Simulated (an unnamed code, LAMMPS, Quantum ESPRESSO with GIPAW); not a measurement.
# 29Si and 17O NMR of a model of amorphous germanium-doped silica

Aim: build a small model, relax it by DFT, and compute the NMR parameters of every atom, sorted by its surroundings. The system is an amorphous germanium-doped silica of 51 atoms, Ge4Si13O34.

**1. Making the glass**

A glass has no crystal structure to start from, so one is made by melting and cooling.

13 SiO2 and 4 GeO2 are placed at random in a cube, melted at 4000 K and cooled at 20 K/ps under a pair potential with partial charges, then annealed from 600 K and put through a short minimisation. The parameters are a working set for making starting structures, not a validated force field for this composition.

File glass.data:

```
glass

51 atoms
3 atom types

0 9.1775 xlo xhi
0 9.1775 ylo yhi
0 9.1775 zlo zhi

Masses

1 28.085 # Si
2 72.630 # Ge
3 15.999 # O

Atoms # charge

1 1 2.4000 0.6736 0.7937 5.6360
2 1 2.4000 1.1753 3.5017 2.8760
3 1 2.4000 4.6000 6.2885 6.6581
4 1 2.4000 4.8265 6.5225 0.3915
5 1 2.4000 7.9191 8.1279 1.5347
6 1 2.4000 2.8917 9.0595 3.9657
7 1 2.4000 5.2495 2.9981 5.7706
8 1 2.4000 5.1659 8.7589 4.0244
9 1 2.4000 8.8812 1.5601 7.9727
10 1 2.4000 7.4319 2.5071 6.3425
11 1 2.4000 3.7718 6.2757 4.3881
12 1 2.4000 3.4239 4.2127 5.9778
13 1 2.4000 6.9205 0.3298 3.2131
14 2 2.4000 2.6372 2.9883 3.7311
15 2 2.4000 1.9701 5.5828 5.6912
16 2 2.4000 7.3479 2.5388 1.9801
17 2 2.4000 0.6682 3.8036 5.9132
18 3 -1.2000 6.6853 8.8044 6.1577
19 3 -1.2000 2.6183 7.7564 8.7490
20 3 -1.2000 6.5360 5.0245 0.7927
21 3 -1.2000 3.9769 3.8673 1.2122
22 3 -1.2000 0.2165 7.4792 3.1088
23 3 -1.2000 8.5209 1.8537 4.9405
24 3 -1.2000 8.8140 8.5112 7.0801
[... 24 lines left out ...]
49 3 -1.2000 1.5440 1.1582 1.9099
50 3 -1.2000 6.1392 3.1100 7.5107
51 3 -1.2000 8.9583 0.7972 1.2348
```

File in.glass:

```
units metal
atom_style charge
boundary p p p
read_data glass.data
pair_style hybrid/overlay coul/dsf 0.25 8.0 pedone 5.5
pair_coeff * * coul/dsf
pair_coeff 1 1 pedone 0 1 1 20 # Si-Si
pair_coeff 1 2 pedone 0 1 1 20 # Si-Ge
pair_coeff 1 3 pedone 0.340554 2.0067 2.1 1 # Si-O
pair_coeff 2 2 pedone 0 1 1 20 # Ge-Ge
pair_coeff 2 3 pedone 0.158118 2.29423 2.261313 5 # Ge-O
pair_coeff 3 3 pedone 0.042395 1.379316 3.618701 22 # O-O
neigh_modify every 1 delay 0 check yes one 4000
minimize 1e-6 1e-6 300 3000
reset_timestep 0
timestep 0.001
velocity all create 4000 5245 mom yes rot yes
thermo_style custom step temp pe press vol density
thermo 5000
fix 1 all nvt temp 4000 4000 0.1
run 20000
unfix 1
timestep 0.002
thermo 7708
dump 1 all custom 18500 quench.dump id type xs ys zs
dump_modify 1 sort id
fix 2 all nvt temp 4000 300 0.1
run 92500
unfix 2
undump 1
thermo 2500
fix 3 all npt temp 600 300 0.1 iso 1.0 1.0 1.0
run 15000
unfix 3
fix 4 all box/relax iso 0.0
minimize 1e-10 1e-8 2000 20000
write_dump all custom final.dump id type xs ys zs modify sort id
```

Run with:

```console
$ lmp -in in.glass -log none -nocite
```

Numbers of over 12 decimals in the logs are rounded to 6 here.

The program printed:

```text
LAMMPS
  orthogonal box = (0 0 0) to (9.1775 9.1775 9.1775)
  51 atoms
   Step          Temp          E_pair         E_mol          TotEng         Press
         0   0             -203.11205      0             -203.11205      466476.8
        85   0             -879.84863      0             -879.84863     -47871.267
85 steps with 51 atoms
Minimization stats:
  Stopping criterion = linesearch alpha is zero
  Energy initial, next-to-last, final =
     -203.112050468683  -879.848634354613  -879.848634354613
   Step          Temp          PotEng         Press          Volume        Density
         0   4000          -879.84863     -12148.873      772.98876      2.5769683
      5000   3723.3724     -852.28214      23345.97       772.98876      2.5769683
     10000   4365.3142     -853.47926     -29428.969      772.98876      2.5769683
     15000   4203.828      -860.64592      28910.217      772.98876      2.5769683
     20000   4299.3369     -854.9077      -16960.263      772.98876      2.5769683
20000 steps with 51 atoms
   Step          Temp          PotEng         Press          Volume        Density
     20000   4299.3369     -854.9077      -16960.263      772.98876      2.5769683
     23124   3945.7489     -858.91126      24238.833      772.98876      2.5769683
     30832   4156.1186     -858.56997     -59344.549      772.98876      2.5769683
     38540   3352.0329     -861.13755      24355.743      772.98876      2.5769683
     46248   3220.5281     -863.32506     -31622.807      772.98876      2.5769683
     53956   2862.4767     -870.74126      21459.562      772.98876      2.5769683
     61664   2178.7727     -877.20389      846.93986      772.98876      2.5769683
     69372   1688.0032     -878.76773      46322.021      772.98876      2.5769683
     77080   1912.5406     -878.99512     -5808.018       772.98876      2.5769683
     84788   1313.4239     -885.16549      27966.043      772.98876      2.5769683
     92496   1222.7387     -885.47937      25587.791      772.98876      2.5769683
    100204   801.27408     -887.21011     -1183.1836      772.98876      2.5769683
    107912   387.6758      -889.72048      14461.913      772.98876      2.5769683
    112500   262.95604     -890.41679      22948.637      772.98876      2.5769683
92500 steps with 51 atoms
   Step          Temp          PotEng         Press          Volume        Density
    112500   262.95604     -890.41679      22948.637      772.98876      2.5769683
    115000   594.09175     -889.3249       3078.1113      782.55692      2.5454602
    117500   487.41782     -889.21303     -8750.8979      778.63803      2.5582716
    120000   537.91249     -890.0898      -10333.091      769.49158      2.5886801
    122500   434.49342     -889.62043      1307.5698      784.46099      2.5392819
    125000   320.77798     -890.24616      5490.4087      790.22846      2.5207489
    127500   274.73859     -890.87749      10330.842      769.7776       2.5877183
15000 steps with 51 atoms
WARNING: Energy due to 1 extra global DOFs will be included in minimizer energies
   Step          Temp          PotEng         Press          Volume        Density
    127500   274.73859     -890.87749      10330.842      769.7776       2.5877183
    127657   274.73859     -892.32122      2723.4712      771.30452      2.5825954
157 steps with 51 atoms
Minimization stats:
  Stopping criterion = energy tolerance
  Energy initial, next-to-last, final =
     -890.877488608183  -892.321221834834  -892.321221902401
```

**2. Relaxation by DFT**

NMR parameters follow bond lengths and angles closely, so the start is relaxed by DFT first. Cell and atoms are free.

This step: DFT, PBE, plane waves, PAW, scalar-relativistic, relaxation; PAW set soft_1 (unnamed code).

File input.yaml:

```yaml
crystal:
  lattice:
    - [9.1708296412, 0.0, 0.0]
    - [0.0, 9.1708296412, 0.0]
    - [0.0, 0.0, 9.1708296412]
  atoms:
    - { symbol: Ge, position: [0.202535, 0.506765, 0.633423] }
    - { symbol: Ge, position: [0.601223, 0.02575, 0.998999] }
    - { symbol: Ge, position: [0.586681, 0.260252, 0.519153] }
    - { symbol: Ge, position: [0.840235, 0.313884, 0.276912] }
    - { symbol: Si, position: [0.945468, 0.728475, 0.60371] }
    - { symbol: Si, position: [0.287739, 0.352245, 0.350394] }
    - { symbol: Si, position: [0.891624, 0.657147, 0.283099] }
    - { symbol: Si, position: [0.139099, 0.217977, 0.834494] }
    - { symbol: Si, position: [0.614709, 0.387807, 0.008186] }
    - { symbol: Si, position: [0.347017, 0.582989, 0.108588] }
    - { symbol: Si, position: [0.133157, 0.130806, 0.166522] }
    - { symbol: Si, position: [0.105168, 0.807358, 0.059857] }
    - { symbol: Si, position: [0.398803, 0.02141, 0.726846] }
    - { symbol: Si, position: [0.690717, 0.539566, 0.725083] }
    - { symbol: Si, position: [0.462674, 0.735442, 0.591044] }
    - { symbol: Si, position: [0.912938, 0.974408, 0.828631] }
    - { symbol: Si, position: [0.575101, 0.791111, 0.268348] }
    - { symbol: O, position: [0.706132, 0.47616, 0.886577] }
    - { symbol: O, position: [0.901912, 0.874947, 0.686397] }
    - { symbol: O, position: [0.241198, 0.198373, 0.282349] }
    - { symbol: O, position: [0.982049, 0.136997, 0.807605] }
    - { symbol: O, position: [0.444214, 0.697684, 0.20037] }
    - { symbol: O, position: [0.740776, 0.234905, 0.414946] }
    - { symbol: O, position: [0.453646, 0.330316, 0.404196] }
    - { symbol: O, position: [0.632045, 0.403952, 0.630843] }
    - { symbol: O, position: [0.362505, 0.593863, 0.57881] }
    - { symbol: O, position: [0.970197, 0.193161, 0.210647] }
    - { symbol: O, position: [0.579455, 0.678531, 0.713736] }
    - { symbol: O, position: [0.990637, 0.717395, 0.155602] }
    - { symbol: O, position: [0.168625, 0.203103, 0.007708] }
    - { symbol: O, position: [0.46656, 0.973029, 0.882164] }
    - { symbol: O, position: [0.585601, 0.215771, 0.976066] }
    - { symbol: O, position: [0.186727, 0.393702, 0.485006] }
    - { symbol: O, position: [0.374057, 0.874153, 0.641254] }
    - { symbol: O, position: [0.232888, 0.689792, 0.02509] }
    - { symbol: O, position: [0.724276, 0.699855, 0.250631] }
    - { symbol: O, position: [0.70989, 0.374247, 0.153147] }
    - { symbol: O, position: [0.098306, 0.659523, 0.64337] }
    - { symbol: O, position: [0.934014, 0.741684, 0.431162] }
    - { symbol: O, position: [0.543439, 0.790848, 0.442687] }
    - { symbol: O, position: [0.912333, 0.484583, 0.312251] }
    - { symbol: O, position: [0.165209, 0.380037, 0.770123] }
    - { symbol: O, position: [0.765043, 0.987263, 0.91766] }
    - { symbol: O, position: [0.510689, 0.124103, 0.627733] }
    - { symbol: O, position: [0.025599, 0.879647, 0.925141] }
    - { symbol: O, position: [0.271432, 0.476161, 0.226239] }
    - { symbol: O, position: [0.25512, 0.111557, 0.757069] }
    - { symbol: O, position: [0.834413, 0.600782, 0.654364] }
    - { symbol: O, position: [0.146663, 0.957442, 0.148992] }
    - { symbol: O, position: [0.461283, 0.479705, 0.020787] }
    - { symbol: O, position: [0.591563, 0.939409, 0.168152] }
  symmetry: { detect: false }
kpoints:
  mp_grid: { grid: [1, 1, 1] }
scf:
  occupations: { method: fermi_dirac, width: 0.05 }
hamiltonian:
  xc: pbe
  pseudopotentials: { kind: paw, paw: { folder: soft_1 } }
output:
  forces: true
  stress: true
relax:
  f_tol: 0.04
  max_steps: 100
  escape_saddle: false
  cell: { stress_tol: 0.4, fix: [] }
```

Run with:

```console
$ dft run input.yaml --threads 4 --pin off --max-ram 16384MiB --backend cpu --events-out ev --progress --plain --runs-dir out
```

The program printed:

```text
Engine: dft, aarch64-unknown-linux-gnu
Pseudopotentials: kind: paw
Pseudopotential: Ge, paw, valence charge 14, recommended cutoff 420 eV (normal), soft_1/Ge.paw
Pseudopotential: Si, paw, valence charge 4, recommended cutoff 420 eV (normal), soft_1/Si.paw
Pseudopotential: O, paw, valence charge 6, recommended cutoff 420 eV (normal), soft_1/O.paw
Functional definition: PBE
  parameter kappa = 0.804
  parameter beta = 0.066725
  exchange = pbe_x(kappa = kappa, mu = beta*pi^2/3)
  correlation = pbe_c(beta = beta)
Crystal: 51 atoms, lattice volume = 771.305 Å³
Basis set: ecut = 420 eV, 15155 PW (Γ), exchange–correlation on 128×128×128 points (8 copies of the dense FFT grid, shifted against one another)
Bands: 207, of which v1, the nominal top of the filled ones, is band 156 counted from 1 (155 counted from 0)
Symmetry: 1 space group operations
k-points: 1
Non-local potential: Ge, projectors of the file, l = 0: 2, l = 1: 2, l = 2: 3, l = 3: 1
Non-local potential: Si, projectors of the file, l = 0: 2, l = 1: 2, l = 2: 1
Non-local potential: O, projectors of the file, l = 0: 2, l = 1: 2, l = 2: 1
PAW form: soft (Blöchl's): semilocal exchange-correlation on the pseudo side does not see the compensation charge
PAW one-centre angular grid: Ge, 590 points (default); XC on 64 Gauss nodes
PAW one-centre angular grid: Si, 110 points (default); XC on 64 Gauss nodes
PAW one-centre angular grid: O, 110 points (default); XC on 64 Gauss nodes
Initial density: superposition of atomic densities (chi_scale 0.1, normalization cell, long waves kept (reshape's long-wave potential 0.50 eV rms))
Initial wavefunctions: pseudopotential atomic-orbital guess
Functional: x = pbe(κ = 0.804, μ = 0.219515), c = pbe(β = 0.066725)
SCF iter   1: F=—  HF=-44804.768535 eV  |F-HF|=—  |Δ(HF+E_count)|=         —  Δρ=1.19e-1  dr2=9.52e1  ethr=3.10e-3  ⟨swp⟩=6.0  Hψ=999  notcnv=0  defer=20
preconditioner: auto → Resta (q_TF=auto, 2.346 Å⁻¹)  ε∞=2.6  [insulator: Δε(μ)=4.534 eV  Ē_g=17.167 eV  σ=0.050 eV  W_gap=1.00  n_scr=170 (ndim 8)  ℏωp=22.1 eV  f_vac=0.157  D(μ)=0.00/eV (n_scr^D=0)  ε∞_Penn≈2.6]
SCF iter   2: F=—  HF=-44777.774406 eV  |F-HF|=—  |Δ(HF+E_count)|=    2.70e1  Δρ=4.23e-2  dr2=7.07e0  ethr=3.10e-3  ⟨swp⟩=4.0  Hψ=500  notcnv=0  defer=47
SCF iter   3: F=—  HF=-44776.508245 eV  |F-HF|=—  |Δ(HF+E_count)|=    1.27e0  Δρ=1.91e-2  dr2=1.96e0  ethr=2.27e-3  ⟨swp⟩=3.0  Hψ=168  notcnv=0  defer=47
SCF iter   4: F=—  HF=-44776.311087 eV  |F-HF|=—  |Δ(HF+E_count)|=   1.97e-1  Δρ=3.11e-3  dr2=6.65e-2  ethr=6.27e-4  ⟨swp⟩=3.0  Hψ=400  notcnv=0  defer=47
SCF iter   5: F=—  HF=-44776.311851 eV  |F-HF|=—  |Δ(HF+E_count)|=   7.63e-4  Δρ=1.56e-3  dr2=1.87e-2  ethr=2.13e-5  ⟨swp⟩=2.0  Hψ=320  notcnv=0  defer=47
SCF iter   6: F=—  HF=-44776.323108 eV  |F-HF|=—  |Δ(HF+E_count)|=   1.13e-2  Δρ=7.46e-4  dr2=3.73e-3  ethr=5.98e-6  ⟨swp⟩=2.0  Hψ=271  notcnv=0  defer=47
SCF iter   7: F=—  HF=-44776.323236 eV  |F-HF|=—  |Δ(HF+E_count)|=   1.28e-4  Δρ=1.72e-4  dr2=3.21e-4  ethr=1.19e-6  ⟨swp⟩=2.0  Hψ=316  notcnv=0  defer=47
SCF iter   8: F=—  HF=-44776.323449 eV  |F-HF|=—  |Δ(HF+E_count)|=   2.13e-4  Δρ=7.34e-5  dr2=4.20e-5  ethr=1.03e-7  ⟨swp⟩=2.0  Hψ=262  notcnv=0  defer=47
SCF iter   9: F=—  HF=-44776.324605 eV  |F-HF|=—  |Δ(HF+E_count)|=   1.16e-3  Δρ=4.93e-5  dr2=1.44e-5  ethr=1.35e-8  ⟨swp⟩=2.0  Hψ=350  notcnv=0  defer=47
SCF iter  10: F=—  HF=-44776.324602 eV  |F-HF|=—  |Δ(HF+E_count)|=   3.52e-6  Δρ=1.02e-5  dr2=7.38e-7  ethr=4.62e-9  ⟨swp⟩=2.0  Hψ=316  notcnv=0  defer=47
SCF iter  11: F=—  HF=-44776.324602 eV  |F-HF|=—  |Δ(HF+E_count)|=   1.52e-7  Δρ=5.14e-6  dr2=1.68e-7  ethr=3.21e-11  ⟨swp⟩=5.0  Hψ=736  notcnv=0
SCF iter  12: F=-44776.324602 eV  HF=-44776.324602 eV  |F-HF|=8.74e-9  |Δ(HF+E_count)|=   9.90e-9  Δρ=1.95e-6  dr2=2.56e-8  ethr=3.21e-11  ⟨swp⟩=5.0  Hψ=633  notcnv=0
[...]
E_band       = -2333.124855
  E_kinetic    = 6754.694941
  E_local      = -32017.922558  (includes V_loc(G=0)·N_el)
  E_nonlocal   = 2969.033030
  E_hartree    = 13356.786483
  E_xc         = -3454.556643
  E_vxc        = -3989.219616  (∫ρ·V_xc dr)
  E_paw        = -20305.535952  (= ΣΔE_a)
  E_vpaw       = -2763.312313  (= ΣTr[D̂ρ^β])
  E_aug_tail   = 0.027850  (compensation charges beyond the density's cutoff)
  E_ewald      = -12082.708197
  E_smearing   = -0.000000  (= −TS)
  E_closure    = -0.000000  (closes the sum)
  Σ components = -44780.181045   (vs F -44780.181045, Δ=0.00e0)
--- Forces (eV/Å), atoms counted from 1 ---
  atom   1  Ge    -0.02143213    -0.01027471    -0.00354439
  atom   2  Ge     0.02052364     0.02171745     0.00922202
  atom   3  Ge     0.02616191    -0.02049162    -0.01617525
  atom   4  Ge    -0.01909185     0.01237585    -0.01113061
  atom   5  Si     0.01308386    -0.00395576    -0.00939429
  atom   6  Si    -0.00110993     0.00224580     0.00354468
  atom   7  Si    -0.00876571    -0.00105408    -0.00024771
  atom   8  Si    -0.00905408     0.01459197    -0.00113633
  atom   9  Si     0.00343735    -0.01573417     0.00789634
  atom  10  Si     0.00521836    -0.00696824    -0.00122602
  atom  11  Si    -0.00395019     0.00514245     0.00975340
  atom  12  Si    -0.01291706    -0.00264335    -0.00331867
  atom  13  Si    -0.00530618    -0.01079939    -0.00707188
  atom  14  Si    -0.00326292    -0.00001861     0.00415530
[...]
atom  47  O      0.00289440    -0.00483697     0.00281650
  atom  48  O     -0.00158136     0.00389387     0.00327031
  atom  49  O      0.00768518    -0.00316467    -0.00074126
  atom  50  O     -0.00920002     0.00519547     0.00222948
  atom  51  O      0.00066619     0.00515427    -0.00237112
  max |Σ_I F_I| component: 3.14e-5 eV/Å
--- Stress (GPa, compression-positive) ---
        0.020017      -0.006215       0.003074
       -0.006232      -0.007975       0.011184
        0.003073       0.011191      -0.009342
  P = ⅓ Tr σ = 0.0009 GPa (0.009 kbar)
--- Relaxed structure (10 steps of the walk, 10 accepted, 2 SCFs on fresh bases) ---
  F+E_penalty+E_count = -44780.18104518 eV   max|allowed force component| = 2.616e-2 eV/Å   (the final SCF, on the basis selected at the relaxed cell)
  cell:  # Å, volume = 769.0730 Å³
    - [9.523637, 0.122705, 0.259426]
    - [0.122705, 8.607751, 0.353321]
    - [0.259426, 0.353321, 9.404583]
  atoms:
    - { symbol: Ge, position: [0.201247, 0.515644, 0.618212] }
    - { symbol: Ge, position: [0.615889, 0.025635, 0.993089] }
    - { symbol: Ge, position: [0.585171, 0.253633, 0.513551] }
    - { symbol: Ge, position: [0.820621, 0.304218, 0.269147] }
    - { symbol: Si, position: [0.938181, 0.736901, 0.596975] }
    - { symbol: Si, position: [0.279645, 0.329192, 0.361305] }
    - { symbol: Si, position: [0.870727, 0.651094, 0.297773] }
    - { symbol: Si, position: [0.156549, 0.228345, 0.839479] }
    - { symbol: Si, position: [0.604953, 0.387220, 0.00643945] }
    - { symbol: Si, position: [0.356417, 0.598094, 0.124399] }
    - { symbol: Si, position: [0.113061, 0.134355, 0.166520] }
    - { symbol: Si, position: [0.094657, 0.800222, 0.068566] }
    - { symbol: Si, position: [0.427413, 0.020320, 0.748053] }
    - { symbol: Si, position: [0.692476, 0.532035, 0.699856] }
    - { symbol: Si, position: [0.463352, 0.742101, 0.587354] }
    - { symbol: Si, position: [0.933432, 0.980409, 0.822017] }
    - { symbol: Si, position: [0.572927, 0.796211, 0.267583] }
    - { symbol: O, position: [0.687153, 0.441653, 0.856529] }
    - { symbol: O, position: [0.906133, 0.899115, 0.674190] }
    - { symbol: O, position: [0.212303, 0.183833, 0.290140] }
    - { symbol: O, position: [1.015686, 0.145698, 0.789413] }
    - { symbol: O, position: [0.438029, 0.728513, 0.199623] }
    - { symbol: O, position: [0.723871, 0.187383, 0.400287] }
    - { symbol: O, position: [0.437798, 0.281489, 0.409582] }
    - { symbol: O, position: [0.648458, 0.423733, 0.575897] }
    - { symbol: O, position: [0.372015, 0.585919, 0.576045] }
    - { symbol: O, position: [0.946707, 0.172616, 0.203655] }
    - { symbol: O, position: [0.591782, 0.688416, 0.689755] }
    - { symbol: O, position: [0.973679, 0.701833, 0.160586] }
    - { symbol: O, position: [0.157752, 0.224464, 0.012611] }
    - { symbol: O, position: [0.493549, 0.936953, 0.893729] }
[...]
- { symbol: O, position: [0.295951, 0.138000, 0.777119] }
    - { symbol: O, position: [0.853577, 0.588822, 0.673864] }
    - { symbol: O, position: [0.135870, 0.947107, 0.156486] }
    - { symbol: O, position: [0.469521, 0.505172, 0.024760] }
    - { symbol: O, position: [0.616790, 0.957769, 0.174341] }
[key lines of the parts left out:]
SCF converged after 4 iterations
Free energy (F): -44780.181045 eV
Fermi energy:    3.571351 eV
```

Wall time 38 s (4 threads of Arm Neoverse V2, shared host); peak memory 0.82 GiB.

The steps of the relaxation:

```csv
step,energy less that of the first step (eV),largest force component (eV/Å),pressure (GPa),volume (Å³)
1,0.0000,1.6606,4.93,771.30
2,-1.7694,1.1109,2.18,786.31
3,-3.2200,0.9946,1.07,776.20
4,-3.6411,0.1717,0.05,768.42
5,-3.7268,0.0771,-0.08,765.09
6,-3.7504,0.0352,-0.01,765.01
7,-3.7519,0.0935,-0.24,764.56
8,-3.7563,0.0519,0.09,764.97
9,-3.7556,0.0183,0.00,765.79
10*,-3.8463,0.0183,0.17,765.79
11,-3.8502,0.0260,-0.02,769.07
12*,-3.8564,0.0262,0.00,769.07
```

Relaxation steps marked * repeat the geometry before them on a plane-wave basis chosen anew for their cell, so energy and pressure can jump there.

| cell as run | before | after | change |
| --- | --- | --- | --- |
| a (Å) | 9.171 | 9.528 | +3.9 % |
| b (Å) | 9.171 | 8.616 | -6.1 % |
| c (Å) | 9.171 | 9.415 | +2.7 % |
| α (°) | 90.00 | 85.48 | -5.0 % |
| β (°) | 90.00 | 86.83 | -3.5 % |
| γ (°) | 90.00 | 88.38 | -1.8 % |
| volume (Å³/atom) | 15.12 | 15.08 | -0.3 % |

The atoms that moved most (Å, as changes of fractional coordinates times the final cell):

```
atom      dx      dy      dz  length
 O25   0.144   0.153  -0.505   0.548
 O44   0.429  -0.062   0.290   0.522
 O47   0.397   0.240   0.208   0.509
 O23  -0.171  -0.416  -0.159   0.477
 O18  -0.193  -0.310  -0.300   0.472
 O24  -0.156  -0.420   0.029   0.449
 O38   0.055   0.258  -0.353   0.441
 O32  -0.395  -0.007   0.176   0.432
```

[end of part 1 of 4]

[Banner, clock, file and message-heading lines were taken out of the pw.x and gipaw.x logs.]

[Logs are printed without paths, hosts, clocks, repeated set-up lines and the standing remarks that a program may print on its own settings, such as how far it seeks lower states.]

[Hosts, paths, dates, database ids (printed as entryN), source tags and the programs' standing remarks are cut or masked in the printed files.]

[Where a shifted k mesh is named, it is that of the shielding runs; field gradients and relaxations by the unnamed code can have run on the unshifted mesh.]

[This study's Quantum ESPRESSO runs used a patched development version (8.0dev).]
